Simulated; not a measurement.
# Glassy 47P2O5-53CaO (mol %) (83 atoms) in motion, part 2 of 3

How do the atoms of glassy 47P2O5-53CaO (mol %) (83 atoms) move, and what local order do they keep?

Kohn-Sham DFT, PBEsol, PAW (set soft_2), plane waves.

The cell: 18 P, 10 Ca and 55 O. The quench rate of 500 K/ps is many orders above laboratory rates. The network of bonds at the start is that of the classical potential that made the cell. The Brillouin zone is sampled at Γ only, in a cell whose shortest periodic width is 11 Å.

So far. Step 2 (Single point at the start): Neighbours are counted within 1.98 Å (O-P), 2.88 Å (O-Ca).

## (3) Dynamics started at 300 K

A Nosé–Hoover thermostat steers the temperature while disturbing the dynamics little. The time step is 1.0 fs.

input.yaml reads:

```yaml
crystal:
  lattice:
    - [10.74966, 0.0, 0.0]
    - [0.0, 10.74966, 0.0]
    - [0.0, 0.0, 10.74966]
  atoms:
    [... the 83 atom lines of step 2 ...]
kpoints:
  mp_grid: { grid: [1, 1, 1] }
hamiltonian:
  xc: pbesol
scf:
  occupations: { method: fixed }
output:
  forces: true
md:
  timestep: 1.0
  n_steps: 280
  ensemble: nvt_nose_hoover
  temperature: 300
  initial_velocities: maxwell_boltzmann
  seed: 720
```

Command:

```bash
dft run input.yaml --threads 4 --pin off --max-ram 8192MiB --backend cpu --events-out ev --progress --plain --runs-dir out
```

Numbers of over 12 decimals in the logs are rounded to 6 here.

The program printed:

```text
Warning: md: disabling space-group detection — thermal motion breaks the input geometry's symmetry, so no spatial operation reduces the k-mesh or symmetrises the density; time reversal is kept, so that k and −k are solved as one point where they differ and the mesh holds both, and exact exchange and, on two spinor components, a DFT+U term hold to it where the run has them: [...]
[...]
Crystal: 83 atoms, lattice volume = 1242.179 Å³
Basis set: ecut = 420 eV, 24207 PW (Γ), exchange–correlation on 144×144×144 points (8 copies of the dense FFT grid, shifted against one another)
Bands: 343, of which v1, the nominal top of the filled ones, is band 260 counted from 1 (259 counted from 0)
Symmetry: 1 space group operations
k-points: 1
[...]
SCF iter   1: F=—  HF=-62162.856771 eV  |F-HF|=—  |Δ(HF+E_count)|=         —  Δρ=1.02e-2  dr2=1.03e0  ethr=1.77e-3  ⟨swp⟩=12.0  Hψ=1265  notcnv=0  defer=81
[...]
SCF iter  10: F=-62162.577206 eV  HF=-62162.577206 eV  |F-HF|=5.85e-8  |Δ(HF+E_count)|=   2.94e-7  Δρ=1.54e-6  dr2=3.66e-8  ethr=1.60e-11  ⟨swp⟩=4.0  Hψ=1302  notcnv=0
SCF 1 converged in 10 iterations: F = -62162.577206 eV  dr2 = 3.66e-8
[...]
md step     0: t =     0.00 fs  T =   300.0 K  F+E_penalty+E_count = -62162.57720598 eV  E_kin = 3.179796 eV  conserved = -62159.39741001 eV  (10 SCF iters)
[... from here on, the SCF cycles and remarks between the steps are left out ...]
md step     1: t =     1.00 fs  T =   303.1 K  F+E_penalty+E_count = -62162.60975310 eV  E_kin = 3.212627 eV  conserved = -62159.39712535 eV  (8 SCF iters)
md step     2: t =     2.00 fs  T =   317.9 K  F+E_penalty+E_count = -62162.76706783 eV  E_kin = 3.369266 eV  conserved = -62159.39778962 eV  (8 SCF iters)
md step     3: t =     3.00 fs  T =   343.3 K  F+E_penalty+E_count = -62163.03829987 eV  E_kin = 3.638921 eV  conserved = -62159.39931017 eV  (9 SCF iters)
md step     4: t =     4.00 fs  T =   377.1 K  F+E_penalty+E_count = -62163.39899621 eV  E_kin = 3.997317 eV  conserved = -62159.40143383 eV  (9 SCF iters)
md step     5: t =     5.00 fs  T =   416.1 K  F+E_penalty+E_count = -62163.81499960 eV  E_kin = 4.410522 eV  conserved = -62159.40381890 eV  (4 SCF iters)
md step     6: t =     6.00 fs  T =   456.7 K  F+E_penalty+E_count = -62164.24777786 eV  E_kin = 4.840194 eV  conserved = -62159.40611000 eV  (4 SCF iters)
md step     7: t =     7.00 fs  T =   495.2 K  F+E_penalty+E_count = -62164.66001005 eV  E_kin = 5.249115 eV  conserved = -62159.40800426 eV  (4 SCF iters)
md step     8: t =     8.00 fs  T =   528.9 K  F+E_penalty+E_count = -62165.02046799 eV  E_kin = 5.606060 eV  conserved = -62159.40928825 eV  (3 SCF iters)
md step     9: t =     9.00 fs  T =   555.6 K  F+E_penalty+E_count = -62165.30756310 eV  E_kin = 5.889364 eV  conserved = -62159.40984322 eV  (4 SCF iters)
md step    10: t =    10.00 fs  T =   574.4 K  F+E_penalty+E_count = -62165.51116434 eV  E_kin = 6.088737 eV  conserved = -62159.40968097 eV  (9 SCF iters)
md step    11: t =    11.00 fs  T =   585.4 K  F+E_penalty+E_count = -62165.63245698 eV  E_kin = 6.205133 eV  conserved = -62159.40894837 eV  (4 SCF iters)
md step    12: t =    12.00 fs  T =   589.5 K  F+E_penalty+E_count = -62165.68179171 eV  E_kin = 6.248640 eV  conserved = -62159.40788752 eV  (4 SCF iters)
md step    13: t =    13.00 fs  T =   588.2 K  F+E_penalty+E_count = -62165.67491735 eV  E_kin = 6.234761 eV  conserved = -62159.40677884 eV  (4 SCF iters)
md step    14: t =    14.00 fs  T =   583.1 K  F+E_penalty+E_count = -62165.62860594 eV  E_kin = 6.180110 eV  conserved = -62159.40585057 eV  (3 SCF iters)
md step    15: t =    15.00 fs  T =   575.4 K  F+E_penalty+E_count = -62165.55708483 eV  E_kin = 6.098906 eV  conserved = -62159.40520210 eV  (4 SCF iters)
md step    16: t =    16.00 fs  T =   566.2 K  F+E_penalty+E_count = -62165.47041267 eV  E_kin = 6.001344 eV  conserved = -62159.40479008 eV  (4 SCF iters)
md step    17: t =    17.00 fs  T =   556.1 K  F+E_penalty+E_count = -62165.37495503 eV  E_kin = 5.894008 eV  conserved = -62159.40449511 eV  (4 SCF iters)
md step    18: t =    18.00 fs  T =   545.5 K  F+E_penalty+E_count = -62165.27505271 eV  E_kin = 5.781437 eV  conserved = -62159.40421133 eV  (4 SCF iters)
md step    19: t =    19.00 fs  T =   534.7 K  F+E_penalty+E_count = -62165.17458718 eV  E_kin = 5.667635 eV  conserved = -62159.40390461 eV  (4 SCF iters)
md step    20: t =    20.00 fs  T =   524.2 K  F+E_penalty+E_count = -62165.07759459 eV  E_kin = 5.556681 eV  conserved = -62159.40360972 eV  (9 SCF iters)
md step    21: t =    21.00 fs  T =   514.4 K  F+E_penalty+E_count = -62164.98789750 eV  E_kin = 5.452400 eV  conserved = -62159.40338858 eV  (4 SCF iters)
md step    22: t =    22.00 fs  T =   505.5 K  F+E_penalty+E_count = -62164.90834024 eV  E_kin = 5.357648 eV  conserved = -62159.40328091 eV  (4 SCF iters)
md step    23: t =    23.00 fs  T =   497.6 K  F+E_penalty+E_count = -62164.84034501 eV  E_kin = 5.273900 eV  conserved = -62159.40326741 eV  (4 SCF iters)
[...]
md step   273: t =   273.00 fs  T =   348.5 K  F+E_penalty+E_count = -62169.22157748 eV  E_kin = 3.693707 eV  conserved = -62159.41206759 eV  (4 SCF iters)
md step   274: t =   274.00 fs  T =   343.2 K  F+E_penalty+E_count = -62169.18237699 eV  E_kin = 3.638136 eV  conserved = -62159.41180751 eV  (4 SCF iters)
md step   275: t =   275.00 fs  T =   339.2 K  F+E_penalty+E_count = -62169.15558342 eV  E_kin = 3.595279 eV  conserved = -62159.41154866 eV  (4 SCF iters)
md step   276: t =   276.00 fs  T =   336.8 K  F+E_penalty+E_count = -62169.14557533 eV  E_kin = 3.569412 eV  conserved = -62159.41133119 eV  (3 SCF iters)
md step   277: t =   277.00 fs  T =   336.3 K  F+E_penalty+E_count = -62169.15606096 eV  E_kin = 3.564117 eV  conserved = -62159.41120182 eV  (3 SCF iters)
md step   278: t =   278.00 fs  T =   337.9 K  F+E_penalty+E_count = -62169.18935745 eV  E_kin = 3.581568 eV  conserved = -62159.41120454 eV  (3 SCF iters)
md step   279: t =   279.00 fs  T =   341.7 K  F+E_penalty+E_count = -62169.24568987 eV  E_kin = 3.621855 eV  conserved = -62159.41136833 eV  (4 SCF iters)
md step   280: t =   280.00 fs  T =   347.4 K  F+E_penalty+E_count = -62169.32274336 eV  E_kin = 3.682557 eV  conserved = -62159.41169536 eV  (8 SCF iters)
SCF converged after 8 iterations
Free energy (F): -62169.322743 eV
[...]
Internal energy: -62169.322743 eV  (E = F + TS)
E sigma→0 (E₀):  -62169.322743 eV
Fermi energy:    2.929705 eV
[...]
--- Forces (eV/Å), atoms counted from 1 ---
  atom   1  P      0.90798109    -0.30838144    -0.91950195
  atom   2  P      2.12198364     1.58327217    -0.79018041
  atom   3  P     -0.67226852    -1.04000271    -1.12101010
  atom   4  P     -1.59226648    -0.09889445     1.68310652
  atom   5  P     -0.87139169     0.87757527     0.44121948
  atom   6  P      1.15846843    -0.88875907     1.64451469
  atom   7  P     -0.77811036    -1.24502716    -1.01456645
  atom   8  P      0.20943366     0.11297237    -0.97773333
  atom   9  P      1.81627639     1.07440744    -1.73516546
  atom  10  P     -0.60331995     0.60984492    -2.00714574
  atom  11  P     -0.16530261     0.11175442     0.94354271
  atom  12  P      0.81206633    -1.40546540    -2.63434464
  atom  13  P     -2.14600539    -1.07027295    -0.58802720
  atom  14  P      2.05709089    -0.61864440    -0.08694043
[...]
atom  82  O     -0.01093393     0.40944105    -1.09824564
  atom  83  O     -0.63525178     0.26062270     0.12148641
  max |Σ_I F_I| component: 1.20e-4 eV/Å
--- MD trajectory: 280 steps, t = 0.0 → 280.0 fs ---
  final state: T = 347.4 K   F+E_penalty+E_count = -62169.32274336 eV   E_kin = 3.682557 eV
  conserved energy: peak-to-peak 1.638e-2 eV (1.973e-4 eV/atom) over 280.0 fs
```

Elapsed: 30 min, on 4 threads of Arm Neoverse V2, shared host; peak memory 1.4 GiB; 1.9 h of CPU time.

The program notes that it switched symmetry off.

Rows from the run:

| time (fs) | T (K) | potential (meV/atom) | conserved (meV/atom) |
| --- | --- | --- | --- |
| 0.0 | 300 | 0.0 | 0.00 |
| 19.0 | 535 | -31.3 | -0.08 |
| 37.0 | 672 | -53.3 | -0.14 |
| 56.0 | 550 | -46.1 | -0.11 |
| 75.0 | 466 | -41.9 | -0.07 |
| 93.0 | 529 | -54.8 | -0.12 |
| 112.0 | 485 | -55.2 | -0.12 |
| 131.0 | 443 | -56.0 | -0.13 |
| 149.0 | 443 | -61.3 | -0.13 |
| 168.0 | 409 | -62.8 | -0.15 |
| 187.0 | 441 | -72.2 | -0.17 |
| 205.0 | 349 | -64.8 | -0.14 |
| 224.0 | 383 | -73.5 | -0.16 |
| 243.0 | 379 | -77.4 | -0.19 |
| 261.0 | 401 | -84.1 | -0.19 |
| 280.0 | 347 | -81.3 | -0.17 |

Mean square displacement from the first frame to the last: P 0.23 Å², Ca 0.43 Å², O 0.51 Å².

Mean square displacement against time lag:

| time lag (fs) | Ca (Å²) | O (Å²) | P (Å²) |
| --- | --- | --- | --- |
| 1.0 | 2.9e-5 | 6.9e-5 | 3.9e-5 |
| 6.0 | 0.00105 | 0.00242 | 0.00136 |
| 12.0 | 0.00419 | 0.00893 | 0.00486 |
| 18.0 | 0.00933 | 0.0178 | 0.00928 |
| 24.0 | 0.0163 | 0.0276 | 0.0137 |
| 29.0 | 0.0233 | 0.0363 | 0.0171 |
| 35.0 | 0.0328 | 0.0473 | 0.0210 |
| 41.0 | 0.0433 | 0.0589 | 0.0249 |
| 47.0 | 0.0544 | 0.0705 | 0.0288 |
| 53.0 | 0.0658 | 0.0820 | 0.0333 |
| 58.0 | 0.0755 | 0.0916 | 0.0378 |
| 64.0 | 0.0869 | 0.103 | 0.0439 |
| 70.0 | 0.0981 | 0.115 | 0.0505 |
| 76.0 | 0.109 | 0.127 | 0.0568 |
| 82.0 | 0.119 | 0.138 | 0.0627 |
| 87.0 | 0.127 | 0.147 | 0.0674 |
| 93.0 | 0.137 | 0.158 | 0.0729 |
| 99.0 | 0.146 | 0.168 | 0.0784 |
| 105.0 | 0.155 | 0.179 | 0.0840 |
| 111.0 | 0.163 | 0.190 | 0.0899 |
| 116.0 | 0.170 | 0.199 | 0.0949 |
| 122.0 | 0.178 | 0.209 | 0.101 |
| 128.0 | 0.187 | 0.219 | 0.107 |
| 134.0 | 0.195 | 0.228 | 0.112 |
| 140.0 | 0.203 | 0.236 | 0.118 |

Over the second half of 280 fs the temperature averages 399 K, falling from about 442 to 367 K (means over the first and last quarter of that half). The conserved energy stays within 0.20 meV/atom, peak to peak. From first frame to last O has the largest mean square displacement, 0.51 Å² at the end; the farthest move is 1.53 Å. The mean temperature of 399 K lies well off the 300 K of the input, so the thermostat hasn't yet brought the run to equilibrium. The count of bonds goes from 123 in the first frame to 129 in the last, by one set of cutoffs: 7 pairs passed out of them and 13 came within. The run spans 0.28 ps, too short for its means to be equilibrium values.

## (4) Local order late in the run

The g(r) is a mean over the second half; what follows it is taken at the last frame.

Bonds before and after, by the cutoffs listed below:

| pair | bonds before | bonds after | mean before (Å) | mean after (Å) | spread before (Å) | spread after (Å) |
| --- | --- | --- | --- | --- | --- | --- |
| O-P | 72 | 72 | 1.529 | 1.570 | 0.044 | 0.083 |
| O-Ca | 51 | 57 | 2.475 | 2.467 | 0.191 | 0.217 |

Density 2.46 g/cm³, 14.97 Å³ an atom.

Mean of 14 frames. g(r), total and by pair (bins of 0.2 Å):

| r (Å) | total | O-O | O-P | O-Ca | P-P | P-Ca | Ca-Ca |
| --- | --- | --- | --- | --- | --- | --- | --- |
| 1.40 | 1.00 | 0.00 | 3.48 | 0.00 | 0.00 | 0.00 | 0.00 |
| 1.60 | 3.07 | 0.00 | 10.68 | 0.00 | 0.00 | 0.00 | 0.00 |
| 1.80 | 0.17 | 0.00 | 0.59 | 0.00 | 0.00 | 0.00 | 0.00 |
| 2.00 | 0.02 | 0.00 | 0.01 | 0.14 | 0.00 | 0.00 | 0.00 |
| 2.20 | 0.48 | 0.00 | 0.00 | 3.00 | 0.00 | 0.00 | 0.00 |
| 2.40 | 1.18 | 1.67 | 0.00 | 2.79 | 0.00 | 0.00 | 0.00 |
| 2.60 | 1.89 | 3.79 | 0.00 | 1.39 | 0.00 | 0.00 | 0.00 |
| 2.80 | 0.43 | 0.64 | 0.08 | 0.67 | 0.46 | 0.00 | 0.00 |
| 3.00 | 0.76 | 0.86 | 0.23 | 0.55 | 4.16 | 0.59 | 0.00 |
| 3.20 | 0.73 | 0.90 | 0.57 | 0.42 | 0.97 | 1.10 | 0.00 |
| 3.40 | 1.00 | 0.90 | 1.12 | 0.74 | 0.15 | 3.02 | 0.00 |
| 3.60 | 1.03 | 0.73 | 1.34 | 0.62 | 0.28 | 3.71 | 1.26 |
| 3.80 | 0.90 | 0.78 | 1.20 | 0.70 | 0.47 | 1.30 | 0.91 |
| 4.00 | 1.18 | 0.86 | 1.81 | 0.97 | 0.58 | 1.20 | 2.15 |
| 4.20 | 1.08 | 0.87 | 1.28 | 1.38 | 0.70 | 1.06 | 1.33 |
| 4.40 | 1.00 | 0.88 | 0.93 | 1.33 | 1.11 | 0.84 | 2.52 |
| 4.60 | 1.11 | 1.11 | 0.82 | 1.74 | 1.29 | 0.67 | 1.06 |
| 4.80 | 1.19 | 1.27 | 0.85 | 1.59 | 1.60 | 0.72 | 1.19 |
| 5.00 | 1.01 | 1.07 | 0.88 | 1.03 | 1.16 | 0.95 | 1.11 |
| 5.20 | 0.96 | 1.05 | 0.91 | 0.83 | 1.08 | 0.90 | 0.23 |

Bonds by pair of elements; cutoffs follow the first minimum of g(r), held within bounds set by covalent radii, and pairs that aren't listed don't count as bonded:

| pair A-B | cutoff (Å) | bonds | mean length (Å) | spread (Å) | shortest (Å) | B about A | A about B |
| --- | --- | --- | --- | --- | --- | --- | --- |
| O-P | 2.11 | 72 | 1.57 | 0.083 | 1.46 | 1.31 | 4 |
| O-Ca | 3.12 | 57 | 2.47 | 0.217 | 2.19 | 1.04 | 5.7 |

How many atoms have how many bonded neighbours:

| element | mean | 2 | 3 | 4 | 5 | 6 | 7 |
| --- | --- | --- | --- | --- | --- | --- | --- |
| Ca | 5.7 | 0 | 0 | 1 | 3 | 4 | 2 |
| O | 2.35 | 36 | 19 | 0 | 0 | 0 | 0 |
| P | 4 | 0 | 0 | 18 | 0 | 0 | 0 |

Bond angles, per cent of each kind in bins of 5°:

| angle (°) | O-Ca-O | O-P-O | Ca-O-P | P-O-P | Ca-O-Ca |
| --- | --- | --- | --- | --- | --- |
| 45–50 | 0.7 | 0.0 | 0.0 | 0.0 | 0.0 |
| 50–55 | 0.7 | 0.0 | 0.0 | 0.0 | 0.0 |
| 55–60 | 2.9 | 0.0 | 0.0 | 0.0 | 0.0 |
| 60–65 | 2.9 | 0.0 | 0.0 | 0.0 | 0.0 |
| 65–70 | 7.2 | 0.0 | 0.0 | 0.0 | 0.0 |
| 70–75 | 5.8 | 0.0 | 0.0 | 0.0 | 0.0 |
| 75–80 | 8.7 | 0.0 | 0.0 | 0.0 | 0.0 |
| 80–85 | 5.8 | 0.0 | 3.3 | 0.0 | 6.2 |
| 85–90 | 10.1 | 0.9 | 0.0 | 0.0 | 0.0 |
| 90–95 | 5.1 | 0.9 | 10.0 | 0.0 | 12.5 |
| 95–100 | 4.3 | 8.3 | 1.7 | 0.0 | 18.8 |
| 100–105 | 2.2 | 19.4 | 5.0 | 0.0 | 18.8 |
| 105–110 | 6.5 | 28.7 | 0.0 | 0.0 | 6.2 |
| 110–115 | 6.5 | 18.5 | 6.7 | 0.0 | 6.2 |
| 115–120 | 2.9 | 17.6 | 3.3 | 11.8 | 6.2 |
| 120–125 | 4.3 | 4.6 | 5.0 | 11.8 | 18.8 |
| 125–130 | 2.9 | 0.9 | 11.7 | 17.6 | 0.0 |
| 130–135 | 3.6 | 0.0 | 11.7 | 17.6 | 6.2 |
| 135–140 | 2.9 | 0.0 | 6.7 | 17.6 | 0.0 |
| 140–145 | 2.9 | 0.0 | 8.3 | 5.9 | 0.0 |
| 145–150 | 2.9 | 0.0 | 3.3 | 5.9 | 0.0 |
| 150–155 | 0.7 | 0.0 | 11.7 | 0.0 | 0.0 |
| 155–160 | 2.2 | 0.0 | 3.3 | 5.9 | 0.0 |
| 160–165 | 4.3 | 0.0 | 1.7 | 5.9 | 0.0 |
| 165–170 | 0.7 | 0.0 | 5.0 | 0.0 | 0.0 |
| 170–175 | 0.0 | 0.0 | 1.7 | 0.0 | 0.0 |

Bond angles (no mean is given where the spread exceeds 20°):

| angle | count | mean (°) | spread (°) |
| --- | --- | --- | --- |
| O-Ca-O | 138 | - | - |
| O-P-O | 108 | 109 | 7 |
| Ca-O-P | 60 | - | - |
| P-O-P | 17 | 135 | 12.3 |
| Ca-O-Ca | 16 | 106 | 13.5 |

Oxygen atoms by the number of network formers (Si, P, Ge, B, Al, As, Ga) bound to them:

| network formers bound to O | O atoms | per cent |
| --- | --- | --- |
| 0 | 0 | 0 |
| 1 | 38 | 69.1 |
| 2 | 17 | 30.9 |

Network units: each former by its oxygen neighbours and how many of them bridge to another former:

| former | O neighbours | bridging O | atoms |
| --- | --- | --- | --- |
| P | 4 | 1 | 5 |
| P | 4 | 2 | 10 |
| P | 4 | 3 | 3 |

Bond length by coordination (bonds to H left out):

| element | coordination | atoms | mean bond length (Å) |
| --- | --- | --- | --- |
| Ca | 4 | 1 | 2.38 |
| Ca | 5 | 3 | 2.46 |
| Ca | 6 | 4 | 2.46 |
| Ca | 7 | 2 | 2.50 |
| O | 2 | 36 | 1.82 |
| O | 3 | 19 | 2.15 |

For some of the pairs, g(r) has its first main peak near 2.5 Å (O-O), 1.6 Å (O-P), 2.3 Å (O-Ca) and 3.0 Å (P-P). Counting bonds as in the table, 40 % of Ca atoms have 6, 65 % of O atoms have 2 and all P atoms have 4 bonded neighbours. 31 % of the oxygens bridge two formers (P) and 69 % are non-bridging. The commonest P unit has 4 oxygens, 2 of them shared with other formers (10 of 18 atoms).

(Part 2 of 3 ends here.)

[Logs are printed without paths, hosts, clocks, repeated set-up lines and the standing remarks that a program may print on its own settings, such as how far it seeks lower states.]

[Hosts, paths, dates, database ids (printed as entryN), source tags and the programs' standing remarks are cut or masked in the printed files.]
